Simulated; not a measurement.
# VBiO4 (I4_1/a): how G0W0 depends on its starting point

One-shot GW is not self-consistent; how far does the start matter for VBiO4 (I4_1/a)?

Method: G0W0 on several functionals, plane waves, PAW.

**1. Set-up**

Symmetry: I4_1/a, No. 88, tetragonal system. The conventional cell has a = 5.122 Å, b = 5.122 Å, c = 11.592 Å, α = 90.00°, β = 90.00°, γ = 90.00°. Nearest to V lie 4 O at 1.73 Å. Nearest to Bi lie 8 O at 2.42 to 2.47 Å. Nearest to O lie 1 V at 1.73 Å and 2 Bi at 2.42 to 2.47 Å. Farther neighbours and most contacts between anions are not listed.

The cell and positions are those that the Materials Project relaxed with its own functionals (PBE, PBE+U or r2SCAN), kept fixed. Spin-orbit coupling is left out unless a step names it.

**2. G0W0 on LDA**

G0W0 replaces the xc potential by the self-energy, built once from these orbitals. Only a window of levels is corrected, while the sums run over the empty bands that the input names. This step takes PAW set soft_1 files.

This step: G0W0 on LDA, plane waves, PAW; PAW set soft_1.

Contents of input.yaml:

```yaml
crystal:
  lattice:
    - [-2.56105292, 2.56105292, 5.7960647]
    - [2.56105292, -2.56105292, 5.7960647]
    - [2.56105292, 2.56105292, -5.7960647]
  atoms:
    - { symbol: V, position: [0.5, 0.5, 0.0] }
    - { symbol: V, position: [0.25, 0.75, 0.5] }
    - { symbol: Bi, position: [0.0, 0.0, 0.0] }
    - { symbol: Bi, position: [0.75, 0.25, 0.5] }
    - { symbol: O, position: [0.17085109, 0.56190276, 0.89100626] }
    - { symbol: O, position: [0.31190276, 0.9208965, 0.89105167] }
    - { symbol: O, position: [0.02984483, 0.42085109, 0.10894833] }
    - { symbol: O, position: [0.6708965, 0.27984483, 0.10899374] }
    - { symbol: O, position: [0.0791035, 0.97015517, 0.39100626] }
    - { symbol: O, position: [0.72015517, 0.82914891, 0.39105167] }
    - { symbol: O, position: [0.57914891, 0.68809724, 0.60899374] }
    - { symbol: O, position: [0.43809724, 0.3291035, 0.60894833] }
kpoints:
  mp_grid: { grid: [4, 4, 4] }
hamiltonian:
  xc: lda
  pseudopotentials: { kind: paw, paw: { folder: soft_1 }, xc_functional: pbe }
scf:
  occupations: { method: fixed }
gw:
  n_empty_bands: 345
  ecut_chi: 100
  qp_bands: [v4, c4]
  qp_kpoints: band_edges
  screening: { model: contour_deformation }
```

Command:

```console
dft run input.yaml --threads 3 --pin off --max-ram 92160MiB --backend cuda --events-out ev --progress --plain --runs-dir out --devices 1 --max-vram 13GiB
```

Numbers of over 12 decimals in the logs are rounded to 6 here.

What it wrote:

```text
GPUs: using 1 of 1 available (devices: 1).
Engine: dft, x86_64-unknown-linux-gnu
Pseudopotentials: kind: paw
Pseudopotential: V, paw, valence charge 13, recommended cutoff 420 eV (normal), soft_1/V.paw
Pseudopotential: Bi, paw, valence charge 15, recommended cutoff 420 eV (normal), soft_1/Bi.paw
Pseudopotential: O, paw, valence charge 6, recommended cutoff 420 eV (normal), soft_1/O.paw
Functional definition: SPW92
  exchange = slater_x
  correlation = pw_c
device memory: the entry about to start is reckoned to put 4.2 GiB on a device that reports 51.8 GiB free (of which the cap on the GPU budget leaves the run 13.0 GiB)
GPU FFT provider: cuFFT
GPU libraries: cuBLAS 13.8.2, cuFFT 12.4.0, cuSOLVER 12.3.4
Crystal: 12 atoms, lattice volume = 152.065 Å³
Basis set: ecut = 420 eV, 2995 PW (Γ)
Bands: 64, of which v1, the nominal top of the filled ones, is band 52 counted from 1 (51 counted from 0)
Symmetry: 8 space group operations
Space group: I41/a (ITA 88), of the structure as read, at distance tolerance 5.3e-5 Å
k-points: 14 of 64
Non-local potential: V, projectors of the file, l = 0: 3, l = 1: 2, l = 2: 3, l = 3: 1
Non-local potential: Bi, projectors of the file, l = 0: 2, l = 1: 2, l = 2: 2, l = 3: 1
Non-local potential: O, projectors of the file, l = 0: 2, l = 1: 2, l = 2: 1
PAW form: soft (Blöchl's): semilocal exchange-correlation on the pseudo side does not see the compensation charge
PAW frozen core: V, regenerated for the run's functional, and the local potential with it (the file was generated under x = pbe(κ = 0.804, μ = 0.219515), c = pbe(β = 0.066725))
PAW frozen core: Bi, regenerated for the run's functional, and the local potential with it (the file was generated under x = pbe(κ = 0.804, μ = 0.219515), c = pbe(β = 0.066725))
PAW frozen core: O, regenerated for the run's functional, and the local potential with it (the file was generated under x = pbe(κ = 0.804, μ = 0.219515), c = pbe(β = 0.066725))
PAW one-centre angular grid: V, 590 points (default); XC on 64 Gauss nodes
PAW one-centre angular grid: Bi, 590 points (default); XC on 64 Gauss nodes
PAW one-centre angular grid: O, 110 points (default); XC on 64 Gauss nodes
Initial density: superposition of atomic densities (chi_scale 0.1, normalization cell, long waves kept (reshape's long-wave potential 0.01 eV rms))
Initial wavefunctions: pseudopotential atomic-orbital guess
GPU buffer pool allocated for 110592 grid points (all kernels)
GPU transforms: local potential and band sums: pruned to the plane-wave sphere, on 45×45×45
Functional: x = slater, c = lda
SCF iter   1: F=—  HF=-34345.334533 eV  |F-HF|=—  |Δ(HF+E_count)|=         —  Δρ=8.28e-2  dr2=1.84e1  ethr=3.10e-3  ⟨swp⟩=4.0  Hψ=2663  notcnv=0  defer=108
preconditioner: auto → Resta (q_TF=auto, 2.561 Å⁻¹)  ε∞=5.6  [insulator: Δε(μ)=1.307 eV  Ē_g=13.215 eV  n_scr=36 (ndim 8)  ℏωp=28.2 eV  f_vac=0.000  ε∞_Penn≈5.6]
SCF iter   2: F=—  HF=-34344.350721 eV  |F-HF|=—  |Δ(HF+E_count)|=   9.84e-1  Δρ=8.59e-2  dr2=1.11e1  ethr=3.10e-3  ⟨swp⟩=3.0  Hψ=1890  notcnv=0  defer=116
SCF iter   3: F=—  HF=-34342.651511 eV  |F-HF|=—  |Δ(HF+E_count)|=    1.70e0  Δρ=2.70e-2  dr2=1.31e0  ethr=3.10e-3  ⟨swp⟩=2.9  Hψ=1690  notcnv=0  defer=122
SCF iter   4: F=—  HF=-34342.392314 eV  |F-HF|=—  |Δ(HF+E_count)|=   2.59e-1  Δρ=9.81e-3  dr2=1.54e-1  ethr=1.26e-3  ⟨swp⟩=2.9  Hψ=1421  notcnv=0  defer=101
SCF iter   5: F=—  HF=-34342.373968 eV  |F-HF|=—  |Δ(HF+E_count)|=   1.83e-2  Δρ=2.98e-3  dr2=1.47e-2  ethr=1.48e-4  ⟨swp⟩=2.0  Hψ=1150  notcnv=0  defer=140
SCF iter   6: F=—  HF=-34342.373945 eV  |F-HF|=—  |Δ(HF+E_count)|=   2.32e-5  Δρ=6.01e-4  dr2=7.08e-4  ethr=1.42e-5  ⟨swp⟩=2.0  Hψ=1136  notcnv=0  defer=140
SCF iter   7: F=—  HF=-34342.374033 eV  |F-HF|=—  |Δ(HF+E_count)|=   8.88e-5  Δρ=1.62e-4  dr2=5.24e-5  ethr=6.80e-7  ⟨swp⟩=2.4  Hψ=1130  notcnv=0  defer=138
SCF iter   8: F=—  HF=-34342.374037 eV  |F-HF|=—  |Δ(HF+E_count)|=   3.95e-6  Δρ=8.20e-5  dr2=1.33e-5  ethr=5.04e-8  ⟨swp⟩=3.0  Hψ=1734  notcnv=0  defer=95
SCF iter   9: F=—  HF=-34342.374036 eV  |F-HF|=—  |Δ(HF+E_count)|=   1.20e-6  Δρ=1.10e-5  dr2=2.41e-7  ethr=1.28e-8  ⟨swp⟩=2.0  Hψ=974  notcnv=0  defer=95
SCF iter  10: F=-34342.374036 eV  HF=-34342.374036 eV  |F-HF|=1.24e-9  |Δ(HF+E_count)|=   2.17e-9  Δρ=1.73e-6  dr2=5.79e-9  ethr=9.62e-11  ⟨swp⟩=8.3  Hψ=2961  notcnv=0
SCF 1 converged in 10 iterations: F = -34342.374036 eV  dr2 = 5.79e-9
  greatest PAW one-centre occupation: 1.000 electrons in one spin orbital (limit 2), on the V atom at site 1 (counted from 0), in its partial waves of l = 0
device memory: the entry about to start is reckoned to put 5.2 GiB (of the 5.3 GiB reckoned in all, the device holds 0.1 GiB already) on a device that reports 55.1 GiB free (of which the cap on the GPU budget leaves the run 12.9 GiB)
NSCF: frozen V_eff on 14 k-points
the band table was solved once the SCF had ended and its energy, with any forces and stress, was formed, with the checks that follow a solve (3230 applications of the Hamiltonian). They found nothing against the state; the energy, forces and stress were not computed again (output.eigenvalues in the input reference)
device memory: the entry about to start is reckoned to put 4.7 GiB on a device that reports 61.1 GiB free (of which the cap on the GPU budget leaves the run 13.0 GiB)
NSCF: frozen V_eff on 14 k-points
G₀W₀ screening: q 1/14
[... further progress lines ...]
device memory: the entry about to start is reckoned to put 1.3 GiB on a device that reports 58.8 GiB free (of which the cap on the GPU budget leaves the run 13.0 GiB)
NSCF: frozen V_eff on 1 k-points
device memory: the entry about to start is reckoned to put 1.3 GiB on a device that reports 59.3 GiB free (of which the cap on the GPU budget leaves the run 13.0 GiB)
NSCF: frozen V_eff on 1 k-points
SCF converged after 10 iterations
Free energy (F): -34342.374036 eV
Harris-Foulkes:  -34342.374036 eV  (|F-HF|=1.24e-9)
Internal energy: -34342.374036 eV  (E = F + TS)
E sigma→0 (E₀):  -34342.374036 eV
Fermi energy:    8.375293 eV
--- Per-component energies (eV) ---
  E_band       = -697.060275
  E_kinetic    = 2421.642290
  E_local      = -7679.922021  (includes V_loc(G=0)·N_el)
  E_nonlocal   = 1427.196555
  E_hartree    = 2881.807617
  E_xc         = -1093.483311
  E_vxc        = -1277.440931  (∫ρ·V_xc dr)
  E_paw        = -24050.489009  (= ΣΔE_a)
  E_vpaw       = -1352.156005  (= ΣTr[D̂ρ^β])
  E_aug_tail   = 0.008680  (compensation charges beyond the density's cutoff)
  E_ewald      = -8250.592868
  E_core_change = 1.458030  (= ΣΔE_core)
  E_smearing   = -0.000000  (= −TS)
  E_closure    = 0.000000  (closes the sum)
  Σ components = -34342.374036   (vs F -34342.374036, Δ=0.00e0)
--- Band table (eV; the first three rows and the last of 14) ---
  k-point 0: bands = [... 48 lower, 7.4555, 7.7702, 7.7702, 7.9867, 10.7627, 11.2416, 11.5165, 11.7797, ... 8 higher]
  k-point 1: bands = [... 48 lower, 7.3277, 7.4531, 7.8539, 8.3175, 10.9305, 11.0323, 11.1327, 11.4752, ... 8 higher]
  k-point 2: bands = [... 48 lower, 7.5224, 7.5224, 8.1316, 8.1316, 11.1771, 11.1771, 11.4031, 11.4031, ... 8 higher]
  k-point 13: bands = [... 48 lower, 7.4766, 7.4766, 7.7084, 7.7084, 11.3357, 11.3357, 11.4078, 11.4078, ... 8 higher]
--- G₀W₀: contour deformation, 6 samples at zero and on the imaginary axis and 1 off it, 64 q-points, 345 empty bands' worth ---
  eigenvalues of the whole cell's RPA ε∞ on this k-mesh (on a slab, of 1 + 4πα/V) = 6.3188, 7.5961, 7.5961; static W/v taken at q = 0 is 0.138116
  bands read: the sum over 397 bands ends inside a degenerate multiplet in 4 slots, whose members it reads at an even weight; the widest, k=2: bands 397 to 398 (counted from 1) at 1/2 each
  gw.qp_kpoints: band_edges: 14 of 14 stored k-points solved, in 1 pass; an edge of the gap read off the rows below is read off those points alone
    ik  band        ε_KS         Σx   Σc(E_QP)       V_xc       Z   E_QP_lin       E_QP  E_QP is
     0    49      7.4555   -23.7435     3.3129   -20.5555  0.7225     7.5801     7.5804  root
     0    50      7.7702   -25.5029     4.7761   -20.6916  0.7093     7.7351     7.7351  root
     0    51      7.7702   -25.5029     4.7761   -20.6916  0.7093     7.7351     7.7351  root
     0    52      7.9867   -25.7712     4.3190   -21.4954  0.7206     8.0299     8.0299  root
     0    53     10.7627   -15.9197    -5.8681   -23.3071  0.7229    12.3403    12.2819  root
     0    54     11.2416   -16.6036    -5.8879   -24.0258  0.7163    12.8416    12.7759  root
     0    55     11.5165   -17.2057    -6.4239   -25.1402  0.6845    13.1247    13.0271  root
     0    56     11.7797   -17.4260    -6.3105   -25.1899  0.6832    13.3304    13.2331  root
     1    49      7.3277   -25.0963     4.8035   -20.2357  0.7036     7.2705     7.2706  root
     1    50      7.4531   -25.4441     4.8781   -20.5150  0.7049     7.4021     7.4022  root
     1    51      7.8539   -25.7091     4.7229   -20.9735  0.7107     7.8412     7.8412  root
     1    52      8.3175   -24.1056     3.0484   -21.2432  0.7351     8.5030     8.5035  root
     1    53     10.9305   -15.7604    -5.8297   -23.0763  0.7245    12.4748    12.4167  root
     1    54     11.0323   -16.6533    -5.7942   -23.9142  0.7101    12.5630    12.4991  root
     1    55     11.1327   -15.9224    -5.8443   -23.2275  0.7143    12.6558    12.5933  root
     1    56     11.4752   -16.9635    -6.1250   -24.6070  0.6986    13.0757    12.9936  root
     2    49      7.5224   -25.3238     4.7828   -20.5005  0.7057     7.4818     7.4819  root
     2    50      7.5224   -25.3238     4.7828   -20.5005  0.7057     7.4818     7.4819  root
     2    51      8.1316   -24.4518     3.3576   -21.2138  0.7360     8.2509     8.2511  root
     2    52      8.1316   -24.4518     3.3576   -21.2138  0.7360     8.2509     8.2511  root
     2    53     11.1771   -16.7092    -6.1097   -24.3100  0.6991    12.7471    12.6682  root
     2    54     11.1771   -16.7092    -6.1097   -24.3100  0.6991    12.7471    12.6682  root
     2    55     11.4031   -16.0048    -5.8675   -23.3659  0.7175    12.9615    12.8967  root
     2    56     11.4031   -16.0048    -5.8675   -23.3659  0.7175    12.9615    12.8967  root
[...]
13    49      7.4766   -25.0385     4.0790   -21.0303  0.7155     7.5474     7.5476  root
    13    50      7.4766   -25.0385     4.0790   -21.0303  0.7155     7.5474     7.5476  root
    13    51      7.7084   -25.5114     4.7367   -20.7500  0.7075     7.6837     7.6837  root
    13    52      7.7084   -25.5114     4.7367   -20.7500  0.7075     7.6837     7.6837  root
    13    53     11.3357   -17.0027    -6.2847   -24.8032  0.6944    12.9383    12.8515  root
    13    54     11.3357   -17.0027    -6.2847   -24.8032  0.6944    12.9383    12.8515  root
    13    55     11.4078   -16.7995    -6.1653   -24.4994  0.7028    13.0214    12.9423  root
    13    56     11.4078   -16.7995    -6.1653   -24.4994  0.7028    13.0214    12.9423  root
```

Run time: 39 s. Hardware: 1 × NVIDIA H100 80GB HBM3 (shared by 6 runs) with 3 threads of AMD EPYC 7R13 (Zen 3), shared host; peak memory 1.7 GiB.

Numbers from this step:

```
bands summed                                 : 397
RPA ε∞ on this mesh (eigenvalues)            : 6.319, 7.596, 7.596
plane waves in the screening matrix          : 353
q-points in the mesh                         : 64
G0W0 gap on the mesh                         : 3.503 eV
k of the valence top                         : 0.25, -0.25, 0.25
k of the conduction bottom                   : 0, -0.5, 0
starting gap on the mesh                     : 2.171 eV
Z at the valence top                         : 0.7363
Z at the conduction bottom                   : 0.7200
least direct G0W0 gap on the computed points : 3.504 eV
```

The gap on the mesh goes from 2.17 eV to 3.50 eV, a correction of +1.33 eV. Between the two edge states, bare exchange in place of the xc potential would open the gap by 10.46 eV, and correlation takes back 9.14 eV.

**3. G0W0 on PBEsol**

One-shot GW remembers its start. Another functional's orbitals and levels show by how much.

This step: G0W0 on PBEsol, plane waves, PAW; PAW set soft_1.

Changes to input.yaml since step 2:

```diff
@@ -21,3 +21,3 @@
 hamiltonian:
-  xc: lda
+  xc: pbesol
   pseudopotentials: { kind: paw, paw: { folder: soft_1 }, xc_functional: pbe }
```

What it wrote:

```text
GPUs: using 1 of 1 available (devices: 1).
[...]
GPU FFT provider: cuFFT
GPU libraries: cuBLAS 13.8.2, cuFFT 12.4.0, cuSOLVER 12.3.4
Crystal: 12 atoms, lattice volume = 152.065 Å³
Basis set: ecut = 420 eV, 2995 PW (Γ)
Bands: 64, of which v1, the nominal top of the filled ones, is band 52 counted from 1 (51 counted from 0)
Symmetry: 8 space group operations
[...]
k-points: 14 of 64
[...]
GPU buffer pool allocated for 110592 grid points (all kernels)
[...]
SCF iter   1: F=—  HF=-34752.608328 eV  |F-HF|=—  |Δ(HF+E_count)|=         —  Δρ=8.12e-2  dr2=1.74e1  ethr=3.10e-3  ⟨swp⟩=4.0  Hψ=2659  notcnv=0  defer=107
[...]
SCF iter  10: F=-34749.997947 eV  HF=-34749.997947 eV  |F-HF|=6.44e-9  |Δ(HF+E_count)|=   1.81e-7  Δρ=3.44e-6  dr2=2.14e-8  ethr=9.62e-11  ⟨swp⟩=8.6  Hψ=3010  notcnv=0
SCF 1 converged in 10 iterations: F = -34749.997947 eV  dr2 = 2.14e-8
[...]
NSCF: frozen V_eff on 14 k-points
[...]
G₀W₀ screening: q 1/14
[... further progress lines ...]
[...]
SCF converged after 10 iterations
Free energy (F): -34749.997947 eV
[...]
Internal energy: -34749.997947 eV  (E = F + TS)
E sigma→0 (E₀):  -34749.997947 eV
Fermi energy:    8.650682 eV
[...]
--- Band table (eV; the first three rows and the last of 14) ---
  k-point 0: bands = [... 48 lower, 7.7332, 8.0232, 8.0232, 8.2421, 11.0561, 11.5282, 11.8011, 12.0703, ... 8 higher]
  k-point 1: bands = [... 48 lower, 7.5816, 7.7065, 8.1058, 8.5957, 11.2241, 11.3212, 11.4261, 11.7604, ... 8 higher]
  k-point 2: bands = [... 48 lower, 7.7755, 7.7755, 8.4092, 8.4092, 11.4641, 11.4641, 11.6951, 11.6951, ... 8 higher]
  k-point 13: bands = [... 48 lower, 7.7365, 7.7365, 7.9609, 7.9609, 11.6223, 11.6223, 11.6935, 11.6935, ... 8 higher]
[...]
0    49      7.7332   -23.7089     3.3391   -20.3066  0.7240     7.6700     7.6701  root
     0    50      8.0232   -25.5146     4.8520   -20.4609  0.7101     7.8207     7.8215  root
     0    51      8.0232   -25.5146     4.8520   -20.4609  0.7101     7.8207     7.8215  root
     0    52      8.2421   -25.7518     4.3742   -21.2504  0.7218     8.1148     8.1151  root
     0    53     11.0561   -15.8956    -5.7944   -23.0203  0.7230    12.4280    12.3863  root
     0    54     11.5282   -16.5637    -5.8027   -23.7199  0.7169    12.9288    12.8816  root
     0    55     11.8011   -17.1759    -6.3260   -24.8503  0.6850    13.2215    13.1494  root
     0    56     12.0703   -17.4014    -6.2073   -24.8926  0.6837    13.4290    13.3542  root
[...]
13    53     11.6223   -16.9723    -6.1887   -24.5067  0.6949    13.0313    12.9680  root
    13    54     11.6223   -16.9723    -6.1887   -24.5067  0.6949    13.0313    12.9680  root
    13    55     11.6935   -16.7641    -6.0737   -24.2011  0.7033    13.1135    13.0569  root
    13    56     11.6935   -16.7641    -6.0737   -24.2011  0.7033    13.1135    13.0569  root
```

Run time: 37 s. Hardware: 1 × NVIDIA H100 80GB HBM3 (shared by 6 runs) with 3 threads; peak memory 1.7 GiB; 64 s of CPU time.

Numbers from this step:

- bands summed: 397
- RPA ε∞ on this mesh (eigenvalues): 6.251, 7.503, 7.503
- plane waves in the screening matrix: 353
- q-points in the mesh: 64
- G0W0 gap on the mesh: 3.520 eV
- k of the valence top: 0.25, -0.25, 0.25
- k of the conduction bottom: 0, -0.5, 0
- starting gap on the mesh: 2.190 eV
- Z at the valence top: 0.7377
- Z at the conduction bottom: 0.7201
- least direct G0W0 gap on the computed points: 3.520 eV

Against the run with 4×4×4 mesh, 345 empty bands, screening to 100 eV, PAW set soft_1 files on LDA, the gap moves by +0.017 eV.

**4. G0W0 on PBE**

This step: G0W0 on PBE, plane waves, PAW; PAW set soft_1.

Changes to input.yaml since step 3:

```diff
@@ -21,4 +21,4 @@
 hamiltonian:
-  xc: pbesol
-  pseudopotentials: { kind: paw, paw: { folder: soft_1 }, xc_functional: pbe }
+  xc: pbe
+  pseudopotentials: { kind: paw, paw: { folder: soft_1 } }
 scf:
```

What it wrote:

```text
GPUs: using 1 of 1 available (devices: 1).
[...]
GPU FFT provider: cuFFT
GPU libraries: cuBLAS 13.8.2, cuFFT 12.4.0, cuSOLVER 12.3.4
Crystal: 12 atoms, lattice volume = 152.065 Å³
Basis set: ecut = 420 eV, 2995 PW (Γ)
Bands: 64, of which v1, the nominal top of the filled ones, is band 52 counted from 1 (51 counted from 0)
Symmetry: 8 space group operations
[...]
k-points: 14 of 64
[...]
0    56     12.2137   -17.4396    -6.2052   -24.9346  0.6838    13.5804    13.5036  root
[...]
13    53     11.7739   -17.0069    -6.1877   -24.5359  0.6945    13.1772    13.1152  root
    13    54     11.7739   -17.0069    -6.1877   -24.5359  0.6945    13.1772    13.1152  root
    13    55     11.8534   -16.8140    -6.0908   -24.2603  0.7026    13.2645    13.2090  root
    13    56     11.8534   -16.8140    -6.0908   -24.2603  0.7026    13.2645    13.2090  root
[key lines of the parts left out:]
SCF converged after 10 iterations
Free energy (F): -35166.499152 eV
Fermi energy:    8.798492 eV
```

Run time: 72 s. Hardware: 1 × NVIDIA H100 80GB HBM3 (shared by 6 runs) with 3 threads; peak memory 1.7 GiB.

This step gave:

| Quantity | Value |
| --- | --- |
| bands summed | 397 |
| RPA ε∞ on this mesh (eigenvalues) | 6.099, 7.315, 7.315 |
| plane waves in the screening matrix | 353 |
| G0W0 gap on the mesh | 3.494 eV |
| k of the valence top | 0, 0.25, 0.25 |
| k of the conduction bottom | 0, -0.5, 0 |
| starting gap on the mesh | 2.217 eV |
| least direct G0W0 gap on the computed points | 3.495 eV |

Against the run with 4×4×4 mesh, 345 empty bands, screening to 100 eV, PAW set soft_1 files on PBEsol, the gap moves by −0.03 eV, while the start moved by +0.03 eV.

(Continued in part 2 of 2.)

[Paths, hosts, dates, memory and timing lines, banners, echoed tables and standing remarks are left out of the program output.]

[Logs are printed without paths, hosts, clocks, repeated set-up lines and the standing remarks that a program may print on its own settings, such as how far it seeks lower states.]

[Runs of the session that timed out or met a known fault of the program may be left out.]

[Cells called generated may have been cut or substituted from an entry of the Crystallography Open Database or the Materials Project.]

[Hosts, paths, dates, database ids (printed as entryN), source tags and the programs' standing remarks are cut or masked in the printed files.]
